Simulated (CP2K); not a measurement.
# NEXAFS of 3-formylpyrrole from linear-response TDDFT, part 2 of 3

Wanted: line positions and strengths at the C K edge of 3-formylpyrrole.

CP2K 2026.2; core excitations of 3-formylpyrrole by linear-response TDDFT with core-valence separation.

So far. Step 2 (Relaxing the start structure): The optimisation converged. Bond lengths (Å): O1–C2 1.233, C2–C3 1.457, C3–C4 1.435, C3–C7 1.396, C4–C5 1.377, C5–N6 1.387, N6–C7 1.363, C–H 1.083 to 1.119, N–H 1.014.

## 3. C K edge, PBEh(45%), aug-cc-pVDZ (continued)

Level of this step: core excitations by linear-response TDDFT with core-valence separation, all-electron GAPW, PBEh(45%) (CP2K).

206 basis functions. The leading line of an atom is its first one with 35 % of the strongest within 2.5 eV of its lowest line over the strength cut. The first lines with a strength over 0.0015, states within 0.01 eV together:

```
                     atom  energy (eV)  states  strength, one atom
C2 (bonded to C, O and H)       281.60       1              0.0631
                                286.47       1              0.0155
                                287.21       1              0.0032
                                287.71       2              0.0038
                                288.41       1              0.0104
                                288.80       1              0.0040
                                289.08       1              0.0017
       C3 (bonded to 3 C)       281.62       1              0.0155
                                284.01       1              0.0334
                                284.27       1              0.0082
                                285.70       1              0.0020
                                286.05       2              0.0033
                                286.88       1              0.0058
                                287.10       1              0.0032
 C4 (bonded to 2 C and H)       281.80       1              0.0484
                                283.33       1              0.0025
                                284.27       1              0.0076
                                284.77       1              0.0034
                                285.57       1              0.0036
                                286.50       1              0.0016
                                286.81       1              0.0073
C5 (bonded to C, N and H)       282.74       1              0.0526
                                284.72       1              0.0110
                                285.66       1              0.0033
                                286.41       1              0.0034
                                286.65       1              0.0032
                                287.07       1              0.0020
                                287.48       1              0.0128
C7 (bonded to C, N and H)       281.85       1              0.0508
                                285.07       1              0.0084
                                286.12       1              0.0057
                                286.76       1              0.0023
                                287.25       1              0.0085
                                287.85       1              0.0140
                                288.35       1              0.0087
```

On this uncorrected scale the thresholds (GW2X ionisation energy less its shift, from the run below) lie at C2 288.2, C3 286.1, C4 286.2, C5 287.1 and C7 287.3 eV; lines above them are discretised continuum.

Broadened with Gaussians of full width 0.5 eV, alike atoms added (oscillator strength per eV; rows of zeros left out):

```
E (eV)    sum     C2     C3     C4
281.00  0.003  0.002  0.000  0.000
281.25  0.042  0.030  0.007  0.003
281.50  0.190  0.106  0.025  0.034
281.75  0.291  0.093  0.024  0.088
282.00  0.158  0.020  0.006  0.058
282.25  0.034  0.001  0.000  0.010
282.50  0.053  0.000  0.000  0.000
282.75  0.099  0.000  0.000  0.000
283.00  0.049  0.000  0.000  0.001
283.25  0.010  0.000  0.000  0.004
283.50  0.007  0.000  0.004  0.004
283.75  0.032  0.000  0.030  0.001
284.00  0.076  0.000  0.070  0.006
284.25  0.066  0.000  0.048  0.015
284.50  0.037  0.000  0.013  0.011
284.75  0.035  0.000  0.002  0.007
285.00  0.028  0.000  0.001  0.004
285.25  0.018  0.000  0.002  0.003
285.50  0.021  0.000  0.006  0.007
285.75  0.025  0.000  0.008  0.005
286.00  0.027  0.003  0.008  0.001
286.25  0.042  0.017  0.004  0.002
286.50  0.059  0.029  0.003  0.009
286.75  0.064  0.013  0.012  0.022
287.00  0.070  0.006  0.019  0.025
287.25  0.079  0.008  0.019  0.017
287.50  0.088  0.009  0.021  0.012
287.75  0.095  0.009  0.022  0.011
288.00  0.107  0.007  0.032  0.018
288.25  0.123  0.018  0.039  0.025
288.50  0.120  0.023  0.025  0.030
288.75  0.092  0.015  0.010  0.025
289.00  0.066  0.012  0.004  0.013
289.25  0.061  0.013  0.004  0.010
289.50  0.051  0.011  0.005  0.006
289.75  0.051  0.009  0.005  0.011
290.00  0.047  0.007  0.003  0.012
```

## 4. GW2X correction, C K edge

Changed: GW2X switched on. The orbitals of the earlier run with this functional and basis are copied in, so most of the SCF is skipped.

run.inp

```
&GLOBAL
  PROJECT mol
  RUN_TYPE ENERGY
  PRINT_LEVEL LOW
  PREFERRED_DIAG_LIBRARY SCALAPACK
&END GLOBAL
&FORCE_EVAL
  &DFT
    BASIS_SET_FILE_NAME EMSL_BASIS_SETS
    POTENTIAL_FILE_NAME POTENTIAL
    AUTO_BASIS RI_XAS MEDIUM
    CHARGE 0
    &MGRID
      CUTOFF 300
      REL_CUTOFF 50
      NGRIDS 5
    &END MGRID
    &QS
      METHOD GAPW
    &END QS
    &POISSON
      PERIODIC NONE
      PSOLVER WAVELET
    &END POISSON
    &SCF
      SCF_GUESS RESTART
      EPS_SCF 1.0E-07
      MAX_SCF 60
    &END SCF
    &XC
      &XC_FUNCTIONAL
        &HYB_GGA_XC_PBEH
          _BETA 0.45
        &END HYB_GGA_XC_PBEH
      &END XC_FUNCTIONAL
      &HF
        FRACTION 0.45
        &MEMORY
          MAX_MEMORY 4800
        &END MEMORY
      &END HF
    &END XC
    &XAS_TDP
      &DONOR_STATES
        DEFINE_EXCITED BY_INDEX
        ATOM_LIST 2 3 4 5 7
        STATE_TYPES 1s 1s 1s 1s 1s
        N_SEARCH 7
        LOCALIZE
      &END DONOR_STATES
      TAMM_DANCOFF T
      N_EXCITED 30
      GRID C 150 200
      &KERNEL
        RI_REGION 3
        &XC_FUNCTIONAL
          &HYB_GGA_XC_PBEH
            _BETA 0.45
          &END HYB_GGA_XC_PBEH
        &END XC_FUNCTIONAL
        &EXACT_EXCHANGE
          FRACTION 0.45
        &END EXACT_EXCHANGE
      &END KERNEL
      &GW2X
      &END GW2X
    &END XAS_TDP
    &LOCALIZE
    &END LOCALIZE
  &END DFT
  &SUBSYS
    &CELL
      ABC 14 14 14
      PERIODIC NONE
    &END CELL
    &TOPOLOGY
      &CENTER_COORDINATES
      &END CENTER_COORDINATES
    &END TOPOLOGY
    &COORD
      O    -2.762910   -1.073108    0.169661
      C    -2.078151   -0.097312   -0.143807
      C    -0.626688   -0.024308   -0.042844
      C     0.207573    1.087780   -0.397786
      C     1.511161    0.723560   -0.144996
      N     1.491422   -0.571489    0.350154
      C     0.212879   -1.039035    0.419524
      H    -2.566129    0.827673   -0.541038
      H    -0.123043    2.041579   -0.795216
      H     2.446392    1.255806   -0.271632
      H     2.314327   -1.098409    0.620364
      H    -0.026835   -2.032737    0.777614
    &END COORD
    &KIND O
      BASIS_SET aug-cc-pVDZ
      POTENTIAL ALL
    &END KIND
    &KIND C
      BASIS_SET aug-cc-pVDZ
      POTENTIAL ALL
    &END KIND
    &KIND N
      BASIS_SET aug-cc-pVDZ
      POTENTIAL ALL
    &END KIND
    &KIND H
      BASIS_SET aug-cc-pVDZ
      POTENTIAL ALL
    &END KIND
  &END SUBSYS
&END FORCE_EVAL
```

Run with:

```
> OMP_NUM_THREADS=2 cp2k.psmp -i run.inp -o run.out
```

Numbers of over 12 decimals in the logs are rounded to 6 here.

The log of the run:

```text
 [... SCF ...]
 Total energy:                                              -323.191504
 [...]
  # Start of calculations for donor state of type 1s for atom   4 of kind C
    The following localized MO(s) have been associated with the donor state(s)
    based on the overlap with the components of a minimal STO basis:
                                             Spin   MO index     overlap(sum)
                                                1          6          0.97376
    The next best overlap for spin 1 is 0.00000 for MO with index    1
    Mulliken population analysis retricted to the associated MO(s) yields:
                                                  Spin  MO index     charge
                                                     1         6      0.972
    - GW2X correction for donor MO with spin  1 and MO index    6:
                             iteration                convergence (eV)
                                     1                       11.191009
                                     2                        2.003678
                                     3                        0.025641
                                     4                        0.000004
      Final GW2X shift for this donor MO (eV):   5.882016
    Calculations done:
    First singlet XAS excitation energy (eV):                287.682172
    Ionization potentials for XPS (GW2X):                    292.047423
  # Start of calculations for donor state of type 1s for atom   5 of kind C
    The following localized MO(s) have been associated with the donor state(s)
    based on the overlap with the components of a minimal STO basis:
                                             Spin   MO index     overlap(sum)
                                                1          5          0.98443
    The next best overlap for spin 1 is 0.00000 for MO with index    1
    Mulliken population analysis retricted to the associated MO(s) yields:
                                                  Spin  MO index     charge
                                                     1         5      0.984
    - GW2X correction for donor MO with spin  1 and MO index    5:
                             iteration                convergence (eV)
[...]
Final GW2X shift for this donor MO (eV):   5.701114
    Calculations done:
    First singlet XAS excitation energy (eV):                288.443256
    Ionization potentials for XPS (GW2X):                    292.779211
  # Computing the RI 3-center Exchange integrals for batch    2(/   3) of 1 atoms of kind: C
  # Start of calculations for donor state of type 1s for atom   7 of kind C
    The following localized MO(s) have been associated with the donor state(s)
    based on the overlap with the components of a minimal STO basis:
                                             Spin   MO index     overlap(sum)
[...]
The next best overlap for spin 1 is 0.00000 for MO with index    1
    Mulliken population analysis retricted to the associated MO(s) yields:
                                                  Spin  MO index     charge
[...]
- GW2X correction for donor MO with spin  1 and MO index    4:
                             iteration                convergence (eV)
[...]
Final GW2X shift for this donor MO (eV):   5.653464
    Calculations done:
    First singlet XAS excitation energy (eV):                287.500294
    Ionization potentials for XPS (GW2X):                    292.930987
  # Computing the RI 3-center Exchange integrals for batch    3(/   3) of 2 atoms of kind: C
  # Start of calculations for donor state of type 1s for atom   2 of kind C
    The following localized MO(s) have been associated with the donor state(s)
    based on the overlap with the components of a minimal STO basis:
                                             Spin   MO index     overlap(sum)
[...]
The next best overlap for spin 1 is 0.00000 for MO with index    1
    Mulliken population analysis retricted to the associated MO(s) yields:
                                                  Spin  MO index     charge
[...]
- GW2X correction for donor MO with spin  1 and MO index    3:
                             iteration                convergence (eV)
[...]
Final GW2X shift for this donor MO (eV):   6.590943
    Calculations done:
    First singlet XAS excitation energy (eV):                288.191836
    Ionization potentials for XPS (GW2X):                    294.822949
  # Start of calculations for donor state of type 1s for atom   3 of kind C
    The following localized MO(s) have been associated with the donor state(s)
    based on the overlap with the components of a minimal STO basis:
                                             Spin   MO index     overlap(sum)
                                                1          7          0.98424
    The next best overlap for spin 1 is 0.00000 for MO with index    1
    Mulliken population analysis retricted to the associated MO(s) yields:
                                                  Spin  MO index     charge
                                                     1         7      0.983
    - GW2X correction for donor MO with spin  1 and MO index    7:
                             iteration                convergence (eV)
[...]
3                        0.023681
                                     4                        0.000003
      Final GW2X shift for this donor MO (eV):   5.517755
    Calculations done:
    First singlet XAS excitation energy (eV):                287.133318
    Ionization potentials for XPS (GW2X):                    291.587796
  !===========================================================================!
  !     End of TDDFPT driven X-rays absorption spectroscopy calculations      !
  !===========================================================================!
 ENERGY| Total FORCE_EVAL ( QS ) energy [hartree]           -321.567397
```

It took 50 s on 2 threads of Arm Neoverse V2, shared host; peak memory 2.6 GiB; 89 s of CPU time.

The closing ENERGY line (-321.567 Ha) differs from the SCF total energy (-323.192 Ha); it is printed after the GW2X step and isn't used here.

Against PBEh(45%) in aug-cc-pVDZ, the leading lines move by +6.59 eV (C2, to 288.19), +5.51 eV (C3, to 287.13), +5.88 eV (C4, to 287.68), +5.70 eV (C5, to 288.44) and +5.65 eV (C7, to 287.50).

```
atom  GW2X shift (eV)  core ionisation energy (eV)  leading line (eV)  term value (eV)
  C2             6.59                       294.82             288.19             6.63
  C3             5.52                       291.59             287.13             4.46
  C4             5.88                       292.05             287.68             4.37
  C5             5.70                       292.78             288.44             4.34
  C7             5.65                       292.93             287.50             5.43
```

## 5. Another functional, C K edge

Changed: functional from PBEh(45%) to PBE0.

run.inp

```
&GLOBAL
  PROJECT mol
  RUN_TYPE ENERGY
  PRINT_LEVEL LOW
  PREFERRED_DIAG_LIBRARY SCALAPACK
&END GLOBAL
&FORCE_EVAL
  &DFT
    BASIS_SET_FILE_NAME EMSL_BASIS_SETS
    POTENTIAL_FILE_NAME POTENTIAL
    AUTO_BASIS RI_XAS MEDIUM
    CHARGE 0
    &MGRID
      CUTOFF 300
      REL_CUTOFF 50
      NGRIDS 5
    &END MGRID
    &QS
      METHOD GAPW
    &END QS
    &POISSON
      PERIODIC NONE
      PSOLVER WAVELET
    &END POISSON
    &SCF
      SCF_GUESS ATOMIC
      EPS_SCF 1.0E-07
      MAX_SCF 60
    &END SCF
    &XC
      &XC_FUNCTIONAL
        &HYB_GGA_XC_PBEH
        &END HYB_GGA_XC_PBEH
      &END XC_FUNCTIONAL
      &HF
        FRACTION 0.25
        &MEMORY
          MAX_MEMORY 4800
        &END MEMORY
      &END HF
    &END XC
    &XAS_TDP
      &DONOR_STATES
        DEFINE_EXCITED BY_INDEX
        ATOM_LIST 2 3 4 5 7
        STATE_TYPES 1s 1s 1s 1s 1s
        N_SEARCH 7
        LOCALIZE
      &END DONOR_STATES
      TAMM_DANCOFF T
      N_EXCITED 30
      GRID C 150 200
      &KERNEL
        RI_REGION 3
        &XC_FUNCTIONAL
          &HYB_GGA_XC_PBEH
          &END HYB_GGA_XC_PBEH
        &END XC_FUNCTIONAL
        &EXACT_EXCHANGE
          FRACTION 0.25
        &END EXACT_EXCHANGE
      &END KERNEL
    &END XAS_TDP
    &LOCALIZE
    &END LOCALIZE
  &END DFT
  &SUBSYS
    &CELL
      ABC 14 14 14
      PERIODIC NONE
    &END CELL
    &TOPOLOGY
      &CENTER_COORDINATES
      &END CENTER_COORDINATES
    &END TOPOLOGY
    &COORD
      O    -2.762910   -1.073108    0.169661
      C    -2.078151   -0.097312   -0.143807
      C    -0.626688   -0.024308   -0.042844
      C     0.207573    1.087780   -0.397786
      C     1.511161    0.723560   -0.144996
      N     1.491422   -0.571489    0.350154
      C     0.212879   -1.039035    0.419524
      H    -2.566129    0.827673   -0.541038
      H    -0.123043    2.041579   -0.795216
      H     2.446392    1.255806   -0.271632
      H     2.314327   -1.098409    0.620364
      H    -0.026835   -2.032737    0.777614
    &END COORD
    &KIND O
      BASIS_SET aug-cc-pVDZ
      POTENTIAL ALL
    &END KIND
    &KIND C
      BASIS_SET aug-cc-pVDZ
      POTENTIAL ALL
    &END KIND
    &KIND N
      BASIS_SET aug-cc-pVDZ
      POTENTIAL ALL
    &END KIND
    &KIND H
      BASIS_SET aug-cc-pVDZ
      POTENTIAL ALL
    &END KIND
  &END SUBSYS
&END FORCE_EVAL
```

The log of the run:

```text
 [... SCF ...]
 Total energy:                                              -323.175411
 [...]
  # Start of calculations for donor state of type 1s for atom   4 of kind C
    The following localized MO(s) have been associated with the donor state(s)
    based on the overlap with the components of a minimal STO basis:
                                             Spin   MO index     overlap(sum)
                                                1          6          0.96803
[...]
Mulliken population analysis retricted to the associated MO(s) yields:
                                                  Spin  MO index     charge
                                                     1         7      0.979
    Calculations done:
    First singlet XAS excitation energy (eV):                275.366744
  !===========================================================================!
  !     End of TDDFPT driven X-rays absorption spectroscopy calculations      !
  !===========================================================================!
 ENERGY| Total FORCE_EVAL ( QS ) energy [hartree]           -323.175411
```

Run time: 1.8 min. Hardware: 2 threads; peak memory 2.5 GiB.

(Continued in part 3 of 3.)

[Banner, clock and machine lines of the logs are left out without a mark of their own.]

[Logs are printed without paths, hosts, clocks, repeated set-up lines and the standing remarks that a program may print on its own settings, such as how far it seeks lower states.]

[Hosts, paths, dates, database ids (printed as entryN), source tags and the programs' standing remarks are cut or masked in the printed files.]
